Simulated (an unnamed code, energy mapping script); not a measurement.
# Spin model of TiBr2 in the CdI2 structure from collinear orders, part 2 of 3

Wanted: the magnetic order of TiBr2 in the CdI2 structure, its couplings and an estimate of its ordering temperature, by PBEsol+U (3.9 eV).

PBEsol with U = 3.9 eV on Ti d, ortho-atomic projectors; plane waves, U on orthogonalised atomic orbitals unless named otherwise, collinear spin, no spin–orbit coupling.

So far. Step 4 (Run 1 (parallel; cell A, 6 atoms)): The run ends ferromagnetic.

## (5) Run 2 (compensated +−; cell A, 6 atoms)

This order reverses 4 of the 6 neighbours at 3.96 Å, 0 of the 2 neighbours at 6.15 Å and 4 of the 6 neighbours at 6.87 Å, counted for an average magnetic atom.

input.yaml

```yaml
crystal:
  lattice:
    - [-3.965114995, 0.0, 0.0]
    - [0.0, 0.0, -6.146194392]
    - [-1.0e-09, -6.867780628, 0.0]
  atoms:
    - { symbol: Ti, position: [0.5, 0.0, 0.5], spin: 1.0 }
    - { symbol: Ti, position: [0.0, 0.0, 0.0], spin: -1.0 }
    - { symbol: Br, position: [0.500000001, 0.753742925, 0.166666666] }
    - { symbol: Br, position: [0.0, 0.753742925, 0.666666666] }
    - { symbol: Br, position: [0.0, 0.246257075, 0.333333334] }
    - { symbol: Br, position: [0.499999999, 0.246257075, 0.833333334] }
magnetization:
  spin_polarized: true
kpoints:
  mp_grid: { grid: [7, 4, 4] }
hamiltonian:
  xc: pbesol
  hubbard:
    sites:
      - { species: Ti, l: d, u_eff: 3.9 }
      - { site: 0, l: d, u_eff: 3.9, starting_ns: [{ spin: up, occupation_matrix: ti1_major }, { spin: down, occupation_matrix: ti1_minor }] }
      - { site: 1, l: d, u_eff: 3.9, starting_ns: [{ spin: up, occupation_matrix: ti1_minor }, { spin: down, occupation_matrix: ti1_major }] }
    projectors: ortho-atomic
    occupation_matrices:
      ti1_major:
        matrix:
          - [0.04, 0.0, 0.0, 0.0, 0.0]
          - [0.0, 0.559, 0.0, 0.0, -0.423]
          - [0.0, 0.0, 0.559, -0.423, 0.0]
          - [0.0, 0.0, -0.423, 0.571, 0.0]
          - [0.0, -0.423, 0.0, 0.0, 0.571]
      ti1_minor:
        matrix:
          - [0.029, 0.0, 0.0, 0.0, 0.0]
          - [0.0, 0.082, 0.0, 0.0, 0.044]
          - [0.0, 0.0, 0.082, 0.044, 0.0]
          - [0.0, 0.0, 0.044, 0.06, 0.0]
          - [0.0, 0.044, 0.0, 0.0, 0.06]
scf:
  occupations: { method: fermi_dirac, width: 0.04 }
output:
  eigenvalues: true
  write_density: true
  write_potential: true
  elf: true
  volumetric_format: npy
```

The run is started by

```bash
dft run input.yaml --threads 4 --pin off --max-ram 8192MiB --backend cpu --events-out ev --progress --plain --runs-dir out
```

Numbers of over 12 decimals in the logs are rounded to 6 here.

The program printed:

```text
[...]
Crystal: 6 atoms, lattice volume = 167.370 Å³
Basis set: ecut = 420 eV, 3271 PW (Γ)
Bands: 33, of which v1, the nominal top of the filled ones, is band 26 counted from 1 (25 counted from 0)
Symmetry: 4 space group operations
[...]
k-points: 40 of 112
[...]
Starting moments: Σ|m| = 2 μB on 2 of 6 sites
Starting magnetic order: antiferromagnet; a translation exchanges its spin sublattices: spin-degenerate at every k-point
[...]
the translation (0.5, 0, 0.5) carries every atom to within crystal.symmetry.tolerance of an atom of its element with the starting moment reversed, but both spin channels are solved: the dense FFT box has an odd point count along it
SCF iter   1: F=—  HF=-15901.853572 eV  |F-HF|=—  |Δ(HF+E_count)|=         —  Δρ=6.12e-2 (↑6.12e-2 ↓6.12e-2)  dr2=3.80e1  dr2_m=1.77e0  M=0.000 μB ∫|m|=4.327 μB  β_m=1.00  ethr=3.10e-3  ⟨swp⟩=8.3  Hψ=12590  notcnv=0
[...]
SCF iter  20: F=-15896.604272 eV  HF=-15896.604272 eV  |F-HF|=8.21e-9  |Δ(HF+E_count)|=   2.15e-7  Δρ=1.39e-6 (↑1.39e-6 ↓1.38e-6)  dr2=2.99e-9  dr2_m=1.35e-9  M=0.000 μB ∫|m|=4.139 μB  ethr=9.55e-11  ⟨swp⟩=2.1  Hψ=5154  notcnv=0
SCF 1 converged in 20 iterations: F = -15896.604272 eV  dr2 = 2.99e-9
[...]
SCF converged after 20 iterations
Magnetization: 0.0000 μB (26.0000 up, 26.0000 down)
Absolute magnetization: 4.1306 μB (∫|ρ↑−ρ↓|, with the PAW one-centre terms)
[...]
Per-site moments (μB) at R_I (Å): [(1.640883, 1.132050), (-1.640882, 1.132050), (0.00507209, 1.132050), (-0.00507302, 1.132050), (-0.00507302, 1.132050), (0.00507209, 1.132050)]
Free energy (F): -15896.604272 eV
[...]
Internal energy: -15896.604272 eV  (E = F + TS)
E sigma→0 (E₀):  -15896.604272 eV
Fermi energy:    6.228206 eV
[...]
--- Specified on-site occupations, and those of the state reported ---
  electrons in the specified blocks: 5.2260 specified, 5.2290 found
[...]
--- Band table (eV; the first three rows and the last of 80) ---
  k-point 0 ↑: bands = [... 22 lower, 3.2088, 3.5443, 3.9775, 4.2715, 7.8250, 8.1020, 8.6640, 8.6766, ... 3 higher]
  k-point 1 ↑: bands = [... 22 lower, 3.0475, 3.4542, 4.0575, 4.3395, 7.9547, 8.4752, 8.6824, 8.6880, ... 3 higher]
  k-point 2 ↑: bands = [... 22 lower, 3.0971, 3.1803, 4.0998, 4.3965, 8.0146, 8.5796, 8.6325, 8.6901, ... 3 higher]
  k-point 39 ↓: bands = [... 22 lower, 2.6736, 2.6824, 4.1875, 4.4363, 8.0089, 8.7261, 8.7625, 9.0144, ... 3 higher]
Occupation matrices written to <dir>
```

Elapsed: 14 s, on 4 threads of Arm Neoverse V2, shared host; peak memory 0.74 GiB; 53 s of CPU time.

Spin moment in the sphere by atom:

| atom | spin moment in the sphere (μB) |
| --- | --- |
| Ti1 | 1.64 |
| Ti2 | -1.64 |
| Br3 | 0.01 |
| Br4 | -0.01 |
| Br5 | -0.01 |
| Br6 | 0.01 |

The run ends antiferromagnetic, 10.38 meV a magnetic atom below the parallel order of its cell.

Spin density in the bc plane at fractional x = 0.000, with atoms of Ti and Br within 0.2 Å of it.

Ten even steps from '_' (-1.4 e/Å³) to '@' (0.0 e/Å³), each cell a mean:
```
..++@@@@@@@@@@@@@@@@@@@@@@@@@@%%==
++**%%@@@@@@@@@@@@@@@@@@@@@@@@@@@@
%%%%@@@@@@@@@@@@@@@@@@@@@@@@@@@@@@
@@@@@@@@@@@@@@@@@@@@@@@@@@@@@@@@@@
@@@@@@@@@@@@@@@@@@@@@@@@@@@@@@@@@@
@@@@@@@@@@@@@@@@@@@@@@@@@@@@@@@@@@
@@@@@@@@@@@@@@@@@@@@@@@@@@@@@@@@@@
@@@@@@@@@@@@@@@@@@@@@@@@@@@@@@@@@@
@@@@@@@@@@@@@@@@@@@@@@@@@@@@@@@@@@
@@@@@@@@@@@@@@@@@@@@@@@@@@@@@@@@@@
@@@@@@@@@@@@@@@@@@@@@@@@@@@@@@@@@@
@@@@@@@@@@@@@@@@@@@@@@@@@@@@@@@@@@
@@@@@@@@@@@@@@@@@@@@@@@@@@@@@@@@@@
@@@@@@@@@@@@@@@@@@@@@@@@@@@@@@@@@@
@@@@@@@@@@@@@@@@@@@@@@@@@@@@@@@@@@
%%@@@@@@@@@@@@@@@@@@@@@@@@@@@@%%##
++%%@@@@@@@@@@@@@@@@@@@@@@@@@@##::
__**@@@@@@@@@@@@@@@@@@@@@@@@@@@@::
```
Columns run along b (6.1 Å), rows up along c (6.9 Å). Atoms in or near the plane, at fractional coordinates: Ti at (0.00, 0.00), Br at (0.75, 0.67), Br at (0.25, 0.33).

ELF in the bc plane at fractional x = 0.000, with atoms of Ti and Br within 0.2 Å of it. It is the smooth field of the valence electrons, not physical close to the nuclei.

Ten even steps from '_' (0.00) to '@' (0.89), each cell a mean:
```
--##--________________________++==
##%%--______________..--==--....--
::==::..__________..++##%%%%**::__
......____________++%%@@@@@@@@##--
::______________::##@@@@++==%%@@**
--______________--%%@@##____==@@##
::______________::%%@@%%::..**@@##
..__..::--::..__..++@@@@%%##@@%%++
..::++######++::__..**%%%%%%%%**::
::**%%@@@@@@@@**..__..==++++==::..
==%%@@**==##@@%%==______....____..
++%%%%..__::@@@@**..____________..
++%%%%--..==@@@@**..____________..
--##@@@@%%@@@@%%==______________..
..::##@@@@@@%%++..__________..::::
--....==****==::____________..==**
++++..__....________________..**%%
__++--________________________++--
```
Columns run along b (6.1 Å), rows up along c (6.9 Å). Atoms in or near the plane, at fractional coordinates: Ti at (0.00, 0.00), Br at (0.75, 0.67), Br at (0.25, 0.33).

## (6) Run 3 (parallel; cell B, 6 atoms)

A new cell needs its own zero of energy.

This run holds the same structure in another cell (b 6.146 → 3.965 Å, c 6.868 → 12.292 Å, γ 90.0 → 120.0°).

input.yaml

```yaml
crystal:
  lattice:
    - [3.965114995, 0.0, 0.0]
    - [-1.982557497, 3.433890314, 0.0]
    - [0.0, 0.0, 12.292388784]
  atoms:
    - { symbol: Ti, position: [0.0, 0.0, 0.0], spin: 1.0 }
    - { symbol: Ti, position: [0.0, 0.0, 0.5], spin: 1.0 }
    - { symbol: Br, position: [0.333333333, 0.666666667, 0.123128538] }
    - { symbol: Br, position: [0.333333333, 0.666666667, 0.623128538] }
    - { symbol: Br, position: [0.666666667, 0.333333333, 0.376871462] }
    - { symbol: Br, position: [0.666666667, 0.333333333, 0.876871462] }
magnetization:
  spin_polarized: true
kpoints:
  mp_grid: { grid: [8, 8, 2] }
hamiltonian:
  xc: pbesol
  hubbard:
    sites:
      - { species: Ti, l: d, u_eff: 3.9 }
      - { site: 0, l: d, u_eff: 3.9, starting_ns: [{ spin: up, occupation_matrix: ti1_major }, { spin: down, occupation_matrix: ti1_minor }] }
      - { site: 1, l: d, u_eff: 3.9, starting_ns: [{ spin: up, occupation_matrix: ti1_major }, { spin: down, occupation_matrix: ti1_minor }] }
    projectors: ortho-atomic
    occupation_matrices:
      ti1_major:
        matrix:
          - [0.04, 0.0, 0.0, 0.0, 0.0]
          - [0.0, 0.559, 0.0, 0.0, -0.423]
          - [0.0, 0.0, 0.559, -0.423, 0.0]
          - [0.0, 0.0, -0.423, 0.571, 0.0]
          - [0.0, -0.423, 0.0, 0.0, 0.571]
      ti1_minor:
        matrix:
          - [0.029, 0.0, 0.0, 0.0, 0.0]
          - [0.0, 0.082, 0.0, 0.0, 0.044]
          - [0.0, 0.0, 0.082, 0.044, 0.0]
          - [0.0, 0.0, 0.044, 0.06, 0.0]
          - [0.0, 0.044, 0.0, 0.0, 0.06]
scf:
  occupations: { method: fermi_dirac, width: 0.04 }
output:
  eigenvalues: true
```

The program printed:

```text
[...]
Crystal: 6 atoms, lattice volume = 167.370 Å³
Basis set: ecut = 420 eV, 3293 PW (Γ)
Bands: 33, of which v1, the nominal top of the filled ones, is band 26 counted from 1 (25 counted from 0)
Symmetry: 24 space group operations
[...]
k-points: 20 of 128
[...]
Starting moments: Σ|m| = 2 μB on 2 of 6 sites
[...]
k-point 0 ↑: bands = [... 22 lower, 3.1949, 3.5503, 3.7943, 3.7943, 3.8085, 3.8085, 7.6833, 7.7647, ... 3 higher]
  k-point 1 ↑: bands = [... 22 lower, 3.1343, 3.1343, 3.8014, 3.8014, 3.8014, 3.8014, 7.7586, 7.7586, ... 3 higher]
  k-point 2 ↑: bands = [... 22 lower, 2.9142, 3.4406, 3.9490, 3.9718, 4.0493, 4.0593, 7.9499, 7.9510, ... 3 higher]
  k-point 19 ↓: bands = [... 22 lower, 2.5762, 2.5762, 8.9091, 8.9091, 9.4865, 9.4865, 9.6974, 9.6974, ... 3 higher]
Occupation matrices written to <dir>
[key lines of the parts left out:]
SCF converged after 15 iterations
Magnetization: 4.0000 μB (28.0000 up, 24.0000 down)
Free energy (F): -15896.583539 eV
Fermi energy:    6.256840 eV
```

Elapsed: 4.9 s, on 4 threads; peak memory 0.61 GiB; 18 s of CPU time.

The run ends ferromagnetic. For each magnetic atom its energy differs from the parallel run of the first cell by -0.01 meV, an error that one common reference would have brought in.

## (7) Order 4: compensated +−, cell B of 6 atoms

This order reverses 0 of the 6 neighbours at 3.96 Å, 2 of the 2 neighbours at 6.15 Å and 0 of the 6 neighbours at 6.87 Å, counted for an average magnetic atom.

input.yaml: that of step 6 with these lines changed.

```diff
@@ -7,3 +7,3 @@
     - { symbol: Ti, position: [0.0, 0.0, 0.0], spin: 1.0 }
-    - { symbol: Ti, position: [0.0, 0.0, 0.5], spin: 1.0 }
+    - { symbol: Ti, position: [0.0, 0.0, 0.5], spin: -1.0 }
     - { symbol: Br, position: [0.333333333, 0.666666667, 0.123128538] }
@@ -22,3 +22,3 @@
       - { site: 0, l: d, u_eff: 3.9, starting_ns: [{ spin: up, occupation_matrix: ti1_major }, { spin: down, occupation_matrix: ti1_minor }] }
-      - { site: 1, l: d, u_eff: 3.9, starting_ns: [{ spin: up, occupation_matrix: ti1_major }, { spin: down, occupation_matrix: ti1_minor }] }
+      - { site: 1, l: d, u_eff: 3.9, starting_ns: [{ spin: up, occupation_matrix: ti1_minor }, { spin: down, occupation_matrix: ti1_major }] }
     projectors: ortho-atomic
```

The program printed:

```text
[...]
Crystal: 6 atoms, lattice volume = 167.370 Å³
Basis set: ecut = 420 eV, 3293 PW (Γ)
Bands: 33, of which v1, the nominal top of the filled ones, is band 26 counted from 1 (25 counted from 0)
Symmetry: 12 space group operations
[...]
k-points: 20 of 128
[...]
Starting moments: Σ|m| = 2 μB on 2 of 6 sites
[...]
k-point 0 ↑: bands = [... 22 lower, 3.2046, 3.5442, 3.8012, 3.8012, 7.7334, 8.1810, 8.7117, 8.7505, ... 3 higher]
  k-point 1 ↑: bands = [... 22 lower, 3.1511, 3.1511, 3.8012, 3.8012, 7.7586, 8.5048, 8.7571, 8.7571, ... 3 higher]
  k-point 2 ↑: bands = [... 22 lower, 3.0645, 3.4516, 3.9607, 4.0543, 7.9506, 8.4776, 8.6827, 8.7294, ... 3 higher]
  k-point 19 ↓: bands = [... 22 lower, 2.5207, 2.5226, 4.5547, 4.6478, 8.0188, 8.5959, 8.7957, 8.9311, ... 3 higher]
Occupation matrices written to <dir>
[key lines of the parts left out:]
SCF converged after 16 iterations
Magnetization: 0.0000 μB (26.0000 up, 26.0000 down)
Free energy (F): -15896.583501 eV
Fermi energy:    6.264196 eV
```

The job ended after 3.3 s (4 threads; peak memory 0.62 GiB).

The run ends antiferromagnetic, 0.02 meV a magnetic atom above the parallel order of its cell.

## (8) Order 5: parallel, cell C of 9 atoms

The parallel order again, as the reference for this cell.

input.yaml

```yaml
crystal:
  lattice:
    - [-3.965114995, 0.0, 0.0]
    - [0.0, 0.0, -6.146194392]
    - [1.982557496, -10.301670942, 0.0]
  atoms:
    - { symbol: Ti, position: [0.333333333, 0.0, 0.666666667], spin: 1.0 }
    - { symbol: Ti, position: [0.666666667, 0.0, 0.333333333], spin: 1.0 }
    - { symbol: Ti, position: [0.0, 0.0, 0.0], spin: 1.0 }
    - { symbol: Br, position: [0.222222223, 0.753742925, 0.444444444] }
    - { symbol: Br, position: [0.555555556, 0.753742925, 0.111111111] }
    - { symbol: Br, position: [0.888888889, 0.753742925, 0.777777778] }
    - { symbol: Br, position: [0.777777777, 0.246257075, 0.555555556] }
    - { symbol: Br, position: [0.111111111, 0.246257075, 0.222222222] }
    - { symbol: Br, position: [0.444444444, 0.246257075, 0.888888889] }
magnetization:
  spin_polarized: true
kpoints:
  mp_grid: { grid: [7, 4, 7] }
hamiltonian:
  xc: pbesol
  hubbard:
    sites:
      - { species: Ti, l: d, u_eff: 3.9 }
      - { site: 0, l: d, u_eff: 3.9, starting_ns: [{ spin: up, occupation_matrix: ti1_major }, { spin: down, occupation_matrix: ti1_minor }] }
      - { site: 1, l: d, u_eff: 3.9, starting_ns: [{ spin: up, occupation_matrix: ti1_major }, { spin: down, occupation_matrix: ti1_minor }] }
      - { site: 2, l: d, u_eff: 3.9, starting_ns: [{ spin: up, occupation_matrix: ti1_major }, { spin: down, occupation_matrix: ti1_minor }] }
    projectors: ortho-atomic
    occupation_matrices:
      ti1_major:
        matrix:
          - [0.04, 0.0, 0.0, 0.0, 0.0]
          - [0.0, 0.559, 0.0, 0.0, -0.423]
          - [0.0, 0.0, 0.559, -0.423, 0.0]
          - [0.0, 0.0, -0.423, 0.571, 0.0]
          - [0.0, -0.423, 0.0, 0.0, 0.571]
      ti1_minor:
        matrix:
          - [0.029, 0.0, 0.0, 0.0, 0.0]
          - [0.0, 0.082, 0.0, 0.0, 0.044]
          - [0.0, 0.0, 0.082, 0.044, 0.0]
          - [0.0, 0.0, 0.044, 0.06, 0.0]
          - [0.0, 0.044, 0.0, 0.0, 0.06]
scf:
  occupations: { method: fermi_dirac, width: 0.04 }
output:
  eigenvalues: true
```

The program printed:

```text
[...]
Crystal: 9 atoms, lattice volume = 251.056 Å³
Basis set: ecut = 420 eV, 4929 PW (Γ)
Bands: 50, of which v1, the nominal top of the filled ones, is band 39 counted from 1 (38 counted from 0)
Symmetry: 12 space group operations
[...]
k-points: 60 of 196
[...]
Starting moments: Σ|m| = 3 μB on 3 of 9 sites
[...]
k-point 0 ↑: bands = [... 35 lower, 3.5503, 3.8085, 3.8085, 4.0617, 4.0617, 4.5600, 4.5600, 7.6833, ... 7 higher]
  k-point 1 ↑: bands = [... 35 lower, 3.5342, 3.8558, 3.8598, 4.0555, 4.0613, 4.4702, 4.6305, 7.7563, ... 7 higher]
  k-point 2 ↑: bands = [... 35 lower, 3.4874, 3.9324, 3.9758, 4.0469, 4.0515, 4.3634, 4.6793, 7.8931, ... 7 higher]
  k-point 59 ↓: bands = [... 35 lower, 2.7961, 8.6148, 8.7250, 8.9284, 9.3671, 9.4786, 9.5405, 9.5447, ... 7 higher]
Occupation matrices written to <dir>
[key lines of the parts left out:]
SCF converged after 15 iterations
Magnetization: 6.0000 μB (42.0000 up, 36.0000 down)
Free energy (F): -23844.875290 eV
Fermi energy:    6.265267 eV
```

The job ended after 34 s (4 threads; peak memory 1.6 GiB; 2.2 min of CPU time).

The run ends ferromagnetic. For each magnetic atom its energy differs from the parallel run of the first cell by -0.01 meV, an error that one common reference would have brought in.

## (9) Order 6: uncompensated ++−, cell C of 9 atoms

This order reverses 2.67 of the 6 neighbours at 3.96 Å, 0 of the 2 neighbours at 6.15 Å and 4 of the 6 neighbours at 6.87 Å, counted for an average magnetic atom.

input.yaml: that of step 8 with these lines changed.

```diff
@@ -8,3 +8,3 @@
     - { symbol: Ti, position: [0.666666667, 0.0, 0.333333333], spin: 1.0 }
-    - { symbol: Ti, position: [0.0, 0.0, 0.0], spin: 1.0 }
+    - { symbol: Ti, position: [0.0, 0.0, 0.0], spin: -1.0 }
     - { symbol: Br, position: [0.222222223, 0.753742925, 0.444444444] }
@@ -26,3 +26,3 @@
       - { site: 1, l: d, u_eff: 3.9, starting_ns: [{ spin: up, occupation_matrix: ti1_major }, { spin: down, occupation_matrix: ti1_minor }] }
-      - { site: 2, l: d, u_eff: 3.9, starting_ns: [{ spin: up, occupation_matrix: ti1_major }, { spin: down, occupation_matrix: ti1_minor }] }
+      - { site: 2, l: d, u_eff: 3.9, starting_ns: [{ spin: up, occupation_matrix: ti1_minor }, { spin: down, occupation_matrix: ti1_major }] }
     projectors: ortho-atomic
```

The program printed:

```text
[...]
Crystal: 9 atoms, lattice volume = 251.056 Å³
Basis set: ecut = 420 eV, 4929 PW (Γ)
Bands: 50, of which v1, the nominal top of the filled ones, is band 39 counted from 1 (38 counted from 0)
Symmetry: 4 space group operations
[...]
k-points: 60 of 196
[...]
Starting moments: Σ|m| = 3 μB on 3 of 9 sites
[...]
k-point 0 ↑: bands = [... 35 lower, 3.5462, 3.9242, 4.0767, 4.0876, 4.5669, 7.7879, 8.0581, 8.1359, ... 7 higher]
  k-point 1 ↑: bands = [... 35 lower, 3.5336, 3.9487, 4.0842, 4.0954, 4.5605, 7.8445, 8.0501, 8.1851, ... 7 higher]
  k-point 2 ↑: bands = [... 35 lower, 3.4929, 3.9918, 4.0744, 4.1370, 4.5447, 7.9318, 8.0317, 8.3550, ... 7 higher]
  k-point 59 ↓: bands = [... 35 lower, 2.7696, 4.3684, 4.4234, 8.0580, 8.6842, 8.7185, 8.8461, 8.8778, ... 7 higher]
Occupation matrices written to <dir>
[key lines of the parts left out:]
SCF converged after 21 iterations
Magnetization: 2.0000 μB (40.0000 up, 38.0000 down)
Free energy (F): -23844.896892 eV
Fermi energy:    6.265114 eV
```

Run time: 48 s. Hardware: 4 threads; peak memory 1.6 GiB.

The run ends ferrimagnetic, 7.20 meV a magnetic atom below the parallel order of its cell.

(Part 2 of 3 ends here.)

[Logs and program files are shortened in this print: banners, set-up blocks, solver, clock and traceback lines can be left out without a mark of their own.]

[Logs are printed without paths, hosts, clocks, repeated set-up lines and the standing remarks that a program may print on its own settings, such as how far it seeks lower states.]

[Hosts, paths, dates, database ids (printed as entryN), source tags and the programs' standing remarks are cut or masked in the printed files.]

[Where a cell is said to come from a database of computed structures, the database is the Materials Project.]
